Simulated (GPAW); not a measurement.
Records of electronic-structure calculations.

```cif
data_al7n
_symmetry_space_group_name_H-M 'P 1'
_symmetry_Int_Tables_number 1
_cell_length_a 9.0000
_cell_length_b 9.0000
_cell_length_c 35.9826
_cell_angle_alpha 90.000
_cell_angle_beta 90.000
_cell_angle_gamma 90.000
_cell_volume 2914.59
loop_
_atom_site_label
_atom_site_type_symbol
_atom_site_fract_x
_atom_site_fract_y
_atom_site_fract_z
_atom_site_occupancy
Al1 Al 0.50000 0.50000 0.03335 1
Al2 Al 0.50000 0.50000 0.10005 1
Al3 Al 0.50000 0.50000 0.16675 1
Al4 Al 0.50000 0.50000 0.23345 1
Al5 Al 0.50000 0.50000 0.30015 1
Al6 Al 0.50000 0.50000 0.36684 1
Al7 Al 0.50000 0.50000 0.43439 1
N8 N 0.50000 0.50000 0.48273 1
N9 N 0.50000 0.50000 0.51727 1
Al10 Al 0.50000 0.50000 0.56561 1
Al11 Al 0.50000 0.50000 0.63316 1
Al12 Al 0.50000 0.50000 0.69985 1
Al13 Al 0.50000 0.50000 0.76655 1
Al14 Al 0.50000 0.50000 0.83325 1
Al15 Al 0.50000 0.50000 0.89995 1
Al16 Al 0.50000 0.50000 0.96665 1
_calc_subject 'An Al chain with two N atoms in line: relaxation, then transmission at several levels'
_calc_method 'GPAW LCAO, PAW setups; Landauer transmission from Green's functions with principal layers (ASE), zero bias (and 2 further levels or steps)'
_calc_program 'GPAW 26.7.0'
_calc_settings_of_one_run 'DZP basis, PBE, grid spacing 0.18 Å, smearing width 0.1 eV, energies (-2, 2, 0.025) eV, broadening 0.0001 eV, 1×1×2 SCF mesh, 12 k-points along the leads, period 9.6 Å, temperature 300 K, bias (0.1, 0.2, 0.5, 1, 1.5, 2) V'
_calc_cost '7 runs, 15 min in all on 1 thread of Arm Neoverse V1, shared host (the runs of this entry)'
_calc_notes 'The leads kept an estimated spacing and the cell its length, so the junction may be under some tension or compression. The geometry comes from the orbital basis, which tends to overbind, and kept the symmetry of the start, so a structure of lower symmetry may lie lower. The currents use the zero-bias T(E) throughout, which holds only while the bias is small against the distance to the nearest feature.'
_calc_conductance '1.60 G₀'
_calc_transmission_at_the_fermi_level_mean_of_the_spins '1.61'
_calc_thermopower 'about 0 (under 1.5 μV/K)'
_calc_open_channels_of_the_lead_there '2'
```

[Logs are printed without paths, hosts, clocks, repeated set-up lines and the standing remarks that a program may print on its own settings, such as how far it seeks lower states.]

[Hosts, paths, dates, database ids (printed as entryN), source tags and the programs' standing remarks are cut or masked in the printed files.]
